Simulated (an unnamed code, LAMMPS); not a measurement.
# Site preference of a vacancy of B in glassy 62SiO2-21B2O3-8Na2O-8MgO (mol %) (80 atoms), part 3 of 3

Aim: make a vacancy of B at several sites of glassy 62SiO2-21B2O3-8Na2O-8MgO (mol %) (80 atoms), relax each, and compare their energies.

unnamed code; Kohn-Sham DFT, PBEsol, PAW (set soft_2), plane waves.

The cell: 15 Si, 10 B, 4 Na, 2 Mg and 49 O. The quench rate of 50 K/ps is many orders above laboratory rates. The starting topology of bonds comes from the classical model. Only the Γ point is sampled, in a cell whose shortest periodic width is 10 Å.

So far. Step 8 (Vacancy of B, site B21): The relaxation converged after 27 steps, 1.58 eV below its start, with a largest force component of 0.043 eV/Å.

## 9. Vacancy of B, site B22

The site has 3 bonded neighbours (O3) at 1.39 Å on average. 

The input, input.yaml:

```yaml
crystal:
  lattice:
    - [9.88574, 0.0, 0.0]
    - [0.0, 9.88574, 0.0]
    - [0.0, 0.0, 9.88574]
  atoms:
    [... atom lines 1 to 18 left out ...]
    - { symbol: B, position: [0.80394, 0.33225, 0.57899] }
    - { symbol: B, position: [0.63214, 0.75895, 0.73859] }
    - { symbol: B, position: [0.23702, 0.40074, 0.68784] }
    - { symbol: B, position: [0.79855, 0.65498, 0.00739] }
    - { symbol: B, position: [0.74698, 0.76897, 0.37138] }
    - { symbol: B, position: [0.96908, 0.02194, 0.73842] }
    - { symbol: Na, position: [0.66949, 0.5559, 0.55978] }
    [... atom lines 26 to 79 left out ...]
magnetization:
  spin_polarized: true
kpoints:
  mp_grid: { grid: [1, 1, 1] }
hamiltonian:
  xc: pbesol
scf:
  occupations: { method: fermi_dirac, width: 0.025 }
  lower_state_search: "off"
output:
  forces: true
  eigenvalues: true
relax:
  f_tol: 0.05
  max_steps: 90
```

On the command line:

```
$ dft run input.yaml --threads 4 --pin off --max-ram 8192MiB --backend cpu --events-out ev --progress --plain --runs-dir out
```

Numbers of over 12 decimals in the logs are rounded to 6 here.

What it wrote:

```text
[...]
Crystal: 79 atoms, lattice volume = 966.112 Å³
Basis set: ecut = 420 eV, 18853 PW (Γ), exchange–correlation on 144×144×144 points (8 copies of the dense FFT grid, shifted against one another)
Bands: 299, of which v1, the nominal top of the filled ones, is band 219 counted from 1 (218 counted from 0)
Symmetry: 1 space group operations
[...]
k-points: 1
[...]
Starting moments: Σ|m| = 1.8 μB on 3 of 79 sites
[...]
SCF iter   1: F=—  HF=-48013.262441 eV  |F-HF|=—  |Δ(HF+E_count)|=         —  Δρ=5.83e-2 (↑5.36e-2 ↓5.83e-2)  dr2=1.27e2  dr2_m=1.64e0  M=2.988 μB ∫|m|=3.072 μB  β_m=0.30  ethr=3.10e-3  ⟨swp⟩=6.0  Hψ=2602  notcnv=0  defer=85
[...]
SCF iter   3: F=—  HF=-47979.927841 eV  |F-HF|=—  |Δ(HF+E_count)|=    5.99e0  Δρ=3.32e-2 (↑2.19e-2 ↓3.32e-2)  dr2=3.43e1  dr2_m=9.99e-1  M=2.765 μB ∫|m|=2.848 μB  β_m=0.30  ethr=3.10e-3  ⟨swp⟩=2.5  Hψ=1061  notcnv=0  defer=151
[...]
SCF iter  15: F=—  HF=-47972.507795 eV  |F-HF|=—  |Δ(HF+E_count)|=   8.51e-2  Δρ=3.02e-3 (↑9.06e-4 ↓3.02e-3)  dr2=1.64e-1  dr2_m=2.01e-2  M=2.998 μB ∫|m|=3.135 μB  β_m=0.30  ethr=5.87e-5  ⟨swp⟩=3.5  Hψ=778  notcnv=0  defer=150
[...]
spin-set hold released at iteration 15 (site moments' squared step at or under half its running peak, from the soft ceiling on): the magnetisation degrees of freedom join the quasi-Newton model from the next iteration; the mixer history was flushed
SCF iter  16: F=—  HF=-47972.540005 eV  |F-HF|=—  |Δ(HF+E_count)|=   3.22e-2  Δρ=7.60e-3 (↑8.00e-4 ↓7.60e-3)  dr2=9.56e-1  dr2_m=1.21e-1  M=2.985 μB ∫|m|=3.142 μB  β_m=0.14  ethr=3.74e-5  ⟨swp⟩=2.0  Hψ=999  notcnv=0  defer=150  recentre
SCF iter  17: F=—  HF=-47972.504612 eV  |F-HF|=—  |Δ(HF+E_count)|=   3.54e-2  Δρ=1.61e-3 (↑7.39e-4 ↓1.61e-3)  dr2=5.89e-2  dr2_m=6.08e-3  M=2.998 μB ∫|m|=3.138 μB  β_m=0.17  ethr=3.74e-5  ⟨swp⟩=2.0  Hψ=760  notcnv=0  defer=150
[...]
SCF iter  23: F=—  HF=-47972.509231 eV  |F-HF|=—  |Δ(HF+E_count)|=   6.11e-5  Δρ=9.71e-5 (↑1.53e-5 ↓9.71e-5)  dr2=1.25e-4  dr2_m=2.09e-5  M=2.998 μB ∫|m|=3.163 μB  β_m=0.53  ethr=3.70e-8  ⟨swp⟩=2.0  Hψ=756  notcnv=0  defer=150
SCF iter  24: F=-47972.509231 eV  HF=-47972.509235 eV  |F-HF|=4.02e-6  |Δ(HF+E_count)|=   4.06e-6  Δρ=2.74e-5 (↑8.51e-6 ↓2.74e-5)  dr2=8.90e-6  dr2_m=1.99e-6  M=2.998 μB ∫|m|=3.164 μB  ethr=1.43e-8  ⟨swp⟩=15.0  Hψ=3777  notcnv=0
SCF 1 converged in 24 iterations: F = -47972.509231 eV  dr2 = 8.90e-6
[...]
relax step   1: F+E_penalty+E_count = -47972.50923108 eV  Δ(F+E_penalty+E_count) = +0.000e0 eV  max|allowed force component| = 2.107e0 eV/Å  Δτ_max = 0.0000 Å  (24 SCF iters, dr2 threshold 6.25e-5 eV, accepted)
[... from here on, the SCF cycles and remarks between the steps are left out ...]
relax step   2: F+E_penalty+E_count = -47972.93239699 eV  Δ(F+E_penalty+E_count) = -4.232e-1 eV  max|allowed force component| = 1.195e0 eV/Å  Δτ_max = 0.1699 Å  (11 SCF iters, dr2 threshold 1.00e-4 eV, accepted)
relax step   3: F+E_penalty+E_count = -47973.28798115 eV  Δ(F+E_penalty+E_count) = -3.556e-1 eV  max|allowed force component| = 5.896e-1 eV/Å  Δτ_max = 0.1986 Å  (20 SCF iters, dr2 threshold 8.93e-5 eV, accepted)
relax step   4: F+E_penalty+E_count = -47973.48349317 eV  Δ(F+E_penalty+E_count) = -1.955e-1 eV  max|allowed force component| = 1.003e0 eV/Å  Δτ_max = 0.2000 Å  (18 SCF iters, dr2 threshold 8.46e-5 eV, accepted)
relax step   5: F+E_penalty+E_count = -47973.70370354 eV  Δ(F+E_penalty+E_count) = -2.202e-1 eV  max|allowed force component| = 8.977e-1 eV/Å  Δτ_max = 0.1946 Å  (11 SCF iters, dr2 threshold 1.00e-4 eV, accepted)
relax step   6: F+E_penalty+E_count = -47973.98325734 eV  Δ(F+E_penalty+E_count) = -2.796e-1 eV  max|allowed force component| = 7.453e-1 eV/Å  Δτ_max = 0.1949 Å  (9 SCF iters, dr2 threshold 1.00e-4 eV, accepted)
relax step   7: F+E_penalty+E_count = -47974.26573931 eV  Δ(F+E_penalty+E_count) = -2.825e-1 eV  max|allowed force component| = 9.161e-1 eV/Å  Δτ_max = 0.1949 Å  (8 SCF iters, dr2 threshold 1.00e-4 eV, accepted)
relax step   8: F+E_penalty+E_count = -47974.55730328 eV  Δ(F+E_penalty+E_count) = -2.916e-1 eV  max|allowed force component| = 9.831e-1 eV/Å  Δτ_max = 0.1948 Å  (8 SCF iters, dr2 threshold 1.00e-4 eV, accepted)
relax step   9: F+E_penalty+E_count = -47974.86924428 eV  Δ(F+E_penalty+E_count) = -3.119e-1 eV  max|allowed force component| = 6.824e-1 eV/Å  Δτ_max = 0.1949 Å  (9 SCF iters, dr2 threshold 1.00e-4 eV, accepted)
relax step  10: F+E_penalty+E_count = -47975.02520744 eV  Δ(F+E_penalty+E_count) = -1.560e-1 eV  max|allowed force component| = 8.972e-1 eV/Å  Δτ_max = 0.1949 Å  (11 SCF iters, dr2 threshold 1.00e-4 eV, accepted)
relax step  11: F+E_penalty+E_count = -47975.22272077 eV  Δ(F+E_penalty+E_count) = -1.975e-1 eV  max|allowed force component| = 3.432e-1 eV/Å  Δτ_max = 0.2000 Å  (11 SCF iters, dr2 threshold 1.00e-4 eV, accepted)
relax step  12: F+E_penalty+E_count = -47975.35118901 eV  Δ(F+E_penalty+E_count) = -1.285e-1 eV  max|allowed force component| = 2.515e-1 eV/Å  Δτ_max = 0.1943 Å  (11 SCF iters, dr2 threshold 1.72e-5 eV, accepted)
relax step  13: F+E_penalty+E_count = -47975.41818899 eV  Δ(F+E_penalty+E_count) = -6.700e-2 eV  max|allowed force component| = 2.957e-1 eV/Å  Δτ_max = 0.1787 Å  (10 SCF iters, dr2 threshold 9.26e-6 eV, accepted)
relax step  14: F+E_penalty+E_count = -47975.46041846 eV  Δ(F+E_penalty+E_count) = -4.223e-2 eV  max|allowed force component| = 3.438e-1 eV/Å  Δτ_max = 0.0705 Å  (8 SCF iters, dr2 threshold 4.69e-5 eV, accepted)
relax step  15: F+E_penalty+E_count = -47975.53836159 eV  Δ(F+E_penalty+E_count) = -7.794e-2 eV  max|allowed force component| = 3.134e-1 eV/Å  Δτ_max = 0.2000 Å  (9 SCF iters, dr2 threshold 1.00e-4 eV, accepted)
relax step  16: F+E_penalty+E_count = -47975.59406178 eV  Δ(F+E_penalty+E_count) = -5.570e-2 eV  max|allowed force component| = 3.317e-1 eV/Å  Δτ_max = 0.1024 Å  (8 SCF iters, dr2 threshold 8.16e-5 eV, accepted)
relax step  17: F+E_penalty+E_count = -47975.70144000 eV  Δ(F+E_penalty+E_count) = -1.074e-1 eV  max|allowed force component| = 6.344e-1 eV/Å  Δτ_max = 0.1559 Å  (9 SCF iters, dr2 threshold 9.14e-5 eV, accepted)
relax step  18: F+E_penalty+E_count = -47975.68136291 eV  Δ(F+E_penalty+E_count) = +2.008e-2 eV  max|allowed force component| = 1.535e0 eV/Å  Δτ_max = 0.1948 Å  (9 SCF iters, dr2 threshold 1.00e-4 eV, rejected (line search))
relax step  19: F+E_penalty+E_count = -47975.81222345 eV  Δ(F+E_penalty+E_count) = -1.108e-1 eV  max|allowed force component| = 3.976e-1 eV/Å  Δτ_max = 0.0974 Å  (14 SCF iters, accepted)
relax step  20: F+E_penalty+E_count = -47975.82817748 eV  Δ(F+E_penalty+E_count) = -1.595e-2 eV  max|allowed force component| = 1.125e0 eV/Å  Δτ_max = 0.0949 Å  (8 SCF iters, dr2 threshold 6.21e-5 eV, accepted)
relax step  21: F+E_penalty+E_count = -47975.88824389 eV  Δ(F+E_penalty+E_count) = -6.007e-2 eV  max|allowed force component| = 3.620e-1 eV/Å  Δτ_max = 0.1500 Å  (8 SCF iters, dr2 threshold 1.00e-4 eV, accepted)
relax step  22: F+E_penalty+E_count = -47975.90896894 eV  Δ(F+E_penalty+E_count) = -2.073e-2 eV  max|allowed force component| = 1.751e-1 eV/Å  Δτ_max = 0.0392 Å  (8 SCF iters, dr2 threshold 1.36e-5 eV, accepted)
relax step  23: F+E_penalty+E_count = -47975.95074786 eV  Δ(F+E_penalty+E_count) = -4.178e-2 eV  max|allowed force component| = 2.693e-1 eV/Å  Δτ_max = 0.2000 Å  (12 SCF iters, dr2 threshold 3.17e-6 eV, accepted)
relax step  24: F+E_penalty+E_count = -47975.98264162 eV  Δ(F+E_penalty+E_count) = -3.189e-2 eV  max|allowed force component| = 1.872e-1 eV/Å  Δτ_max = 0.0613 Å  (9 SCF iters, dr2 threshold 1.70e-5 eV, accepted)
relax step  25: F+E_penalty+E_count = -47976.03052738 eV  Δ(F+E_penalty+E_count) = -4.789e-2 eV  max|allowed force component| = 3.915e-1 eV/Å  Δτ_max = 0.1763 Å  (9 SCF iters, dr2 threshold 1.69e-5 eV, accepted)
relax step  26: F+E_penalty+E_count = -47976.05197777 eV  Δ(F+E_penalty+E_count) = -2.145e-2 eV  max|allowed force component| = 3.040e-1 eV/Å  Δτ_max = 0.0469 Å  (6 SCF iters, dr2 threshold 7.41e-5 eV, accepted)
relax step  27: F+E_penalty+E_count = -47976.04714208 eV  Δ(F+E_penalty+E_count) = +4.836e-3 eV  max|allowed force component| = 4.074e-1 eV/Å  Δτ_max = 0.2000 Å  (8 SCF iters, dr2 threshold 5.57e-5 eV, rejected (line search))
relax step  28: F+E_penalty+E_count = -47976.09875639 eV  Δ(F+E_penalty+E_count) = -4.678e-2 eV  max|allowed force component| = 7.158e-2 eV/Å  Δτ_max = 0.0964 Å  (11 SCF iters, accepted)
relax step  29: F+E_penalty+E_count = -47976.10509315 eV  Δ(F+E_penalty+E_count) = -6.337e-3 eV  max|allowed force component| = 1.808e-1 eV/Å  Δτ_max = 0.0582 Å  (11 SCF iters, accepted)
relax step  30: F+E_penalty+E_count = -47976.11132823 eV  Δ(F+E_penalty+E_count) = -6.235e-3 eV  max|allowed force component| = 8.875e-2 eV/Å  Δτ_max = 0.0233 Å  (10 SCF iters, accepted)
relax step  31: F+E_penalty+E_count = -47976.02493117 eV  Δ(F+E_penalty+E_count) = +8.640e-2 eV  max|allowed force component| = 5.659e-1 eV/Å  Δτ_max = 0.2000 Å  (13 SCF iters, rejected (line search))
relax step  32: F+E_penalty+E_count = -47976.12460940 eV  Δ(F+E_penalty+E_count) = -1.328e-2 eV  max|allowed force component| = 6.367e-2 eV/Å  Δτ_max = 0.0523 Å  (12 SCF iters, accepted)
relax step  33: F+E_penalty+E_count = -47976.12879944 eV  Δ(F+E_penalty+E_count) = -4.190e-3 eV  max|allowed force component| = 8.645e-2 eV/Å  Δτ_max = 0.1000 Å  (11 SCF iters, accepted)
relax step  34: F+E_penalty+E_count = -47976.13264730 eV  Δ(F+E_penalty+E_count) = -3.848e-3 eV  max|allowed force component| = 4.436e-2 eV/Å  Δτ_max = 0.0436 Å  (7 SCF iters, dr2 threshold 3.85e-6 eV, accepted)
relax step  35: F+E_penalty+E_count = -47976.13264787 eV  Δ(F+E_penalty+E_count) = -5.704e-7 eV  max|allowed force component| = 4.446e-2 eV/Å  Δτ_max = 0.0000 Å  (4 SCF iters, accepted)
SCF converged after 4 iterations
Magnetization: 3.0000 μB (220.0000 up, 217.0000 down)
Absolute magnetization: 3.2539 μB (∫|ρ↑−ρ↓|, with the PAW one-centre terms)
[...]
Per-site moments (μB) at R_I (Å): [(-0.000575478, 0.669869), (-3.923834607106716e-6, 0.662100), (-4.640661195687049e-6, 0.668265), (-1.6405647107694343e-5, 0.656972), (0.000893314, 0.670395), [...]
Free energy (F): -47976.132648 eV
[...]
Internal energy: -47976.132633 eV  (E = F + TS)
E sigma→0 (E₀):  -47976.132640 eV
Entropy (-TS):   -0.000015 eV (-0.000 meV/atom)
Fermi energy:    3.268070 eV
[...]
Σ components = -47976.132648   (vs F -47976.132648, Δ=0.00e0)
--- Forces (eV/Å), atoms counted from 1 ---
  atom   1  Si    -0.00766869     0.02267628    -0.01284717
  atom   2  Si    -0.02414409     0.00993237     0.00861136
  atom   3  Si     0.00113868     0.00115193     0.00131709
  atom   4  Si     0.00469453    -0.04048897    -0.00964723
[...]
atom  79  O      0.00570586     0.00557131     0.00714896
  max |Σ_I F_I| component: 2.09e-4 eV/Å
--- Band table (eV) ---
[...]
--- Relaxed structure (35 steps of the walk, 32 accepted, 0 SCFs on fresh bases) ---
  F+E_penalty+E_count = -47976.13264787 eV   max|allowed force component| = 4.446e-2 eV/Å
  atoms:
    - { symbol: Si, position: [0.967573, 0.932963, 0.314864] }
    - { symbol: Si, position: [0.424706, 0.717114, 0.503695] }
    - { symbol: Si, position: [0.460011, 0.996354, 0.333230] }
    - { symbol: Si, position: [0.625549, 0.264361, 0.352186] }
[...]
- { symbol: O, position: [0.238463, 0.271942, 0.734186] }
```

Wall time 13 min (4 threads of Arm Neoverse V1, shared host); peak memory 1.9 GiB.

The relaxation converged after 35 steps, 3.62 eV below its start, with a largest force component of 0.044 eV/Å.

The surroundings of the place of the removed atom, after relaxation: 13 atoms, nearest first, with positions taken from that point. Atoms keep their numbers of the cell before the removal, where the removed atom was number 22.

| atom | x | y | z | distance (Å) | bonds | moment (μB) |
| --- | --- | --- | --- | --- | --- | --- |
| Mg31 | -0.43 | 0.54 | -0.58 | 0.90 | 4 | 0.00 |
| O62 | 1.23 | -0.47 | -0.61 | 1.45 | 2 | 0.04 |
| O61 | -0.21 | 1.84 | 0.93 | 2.07 | 2 | 0.35 |
| O52 | -1.89 | -0.80 | -0.76 | 2.19 | 2 | 0.43 |
| O56 | -0.97 | 1.20 | -2.36 | 2.82 | 3 | 0.01 |
| O48 | -1.84 | 0.34 | 2.22 | 2.90 | 2 | 0.00 |
| Si8 | 2.78 | -0.67 | -0.77 | 2.96 | 4 | 0.00 |
| Si1 | -0.74 | 1.52 | 2.45 | 2.97 | 4 | 0.00 |
| O55 | 0.33 | -2.94 | 0.80 | 3.07 | 2 | 0.00 |
| B16 | 0.93 | -2.60 | 1.98 | 3.39 | 3 | 0.00 |
| O33 | -2.34 | 2.56 | 0.08 | 3.47 | 2 | 0.33 |
| O46 | 0.50 | 0.94 | 3.39 | 3.55 | 2 | 0.01 |
| B23 | -3.14 | -1.15 | -1.29 | 3.59 | 4 | -0.01 |

The column of bonds counts only the pairs O-Si within 2.08 Å, O-B within 1.83 Å, O-Na within 2.83 Å, O-Mg within 2.42 Å; other neighbours, such as metal atoms beside each other in a compound, aren't counted, and periodic images can show an atom twice.

The largest move is 2.28 Å, by Mg31.

## 10. The sites compared

All these cells hold the same atoms, so their energies can be compared with no chemical potential.

| site | neighbours | mean distance (Å) | atoms within 6 Å | energy over the best site (eV) | before relaxation (eV) | gain on relaxing (eV) | moment (μB) |
| --- | --- | --- | --- | --- | --- | --- | --- |
| B22 | O3 | 1.39 | 76 | 0.00 | 0.05 | 3.62 | 3.0 |
| B17 | O3 | 1.37 | 76 | 0.74 | 0.24 | 3.07 | 1.0 |
| B25 | O3 | 1.38 | 77 | 1.83 | 0.09 | 1.83 | 3.0 |
| B19 | O4 | 1.50 | 79 | 1.94 | 0.39 | 2.02 | 3.0 |
| B21 | O3 | 1.37 | 78 | 1.99 | 0.00 | 1.58 | 3.0 |

Neighbours are those of the relaxed host within 1.83 Å (O-B); other pairs aren't counted.

## 11. Outcome

The cheapest site is B22 (3 neighbours, O3); the dearest, B21 (3 neighbours, O3), costs 2.0 eV more. By coordination the energies over the best site are 0.00 to 1.99 eV with 3 neighbours and 1.94 eV with 4 neighbours. The chemistry differs between sites, which can decide the order more than coordination does: at B22 Mg moved to within 0.9 Å of the empty place; at B17 an O–O bond under 1.6 Å formed. At B22 (largest move 2.3 Å), B17 (largest move 1.9 Å) and B21 (largest move 1.9 Å) other atoms changed place, so the end state is more than the plain defect. Relaxation changes the order: the best site before relaxing was B21.

Caveats: Defects are neutral and interact with their images. The reference ran with fixed occupations, but 5 of the 5 defect cells with fermi-dirac smearing of 0.025 eV, spin polarised. In a disordered cell the relaxation can also rearrange atoms far from the site. In the spin-polarised runs the search for a state of lower energy was switched off. Only 5 of the 10 B sites were tried; unless symmetry makes the others alike to these, a cheaper one may exist. A local or semilocal functional tends to spread out the unpaired spin of such defects. Sites that ended on different moments differ in electronic state too.

The DFT runs together took 56 min of wall time.

[Logs are printed without paths, hosts, clocks, repeated set-up lines and the standing remarks that a program may print on its own settings, such as how far it seeks lower states.]

[Hosts, paths, dates, database ids (printed as entryN), source tags and the programs' standing remarks are cut or masked in the printed files.]
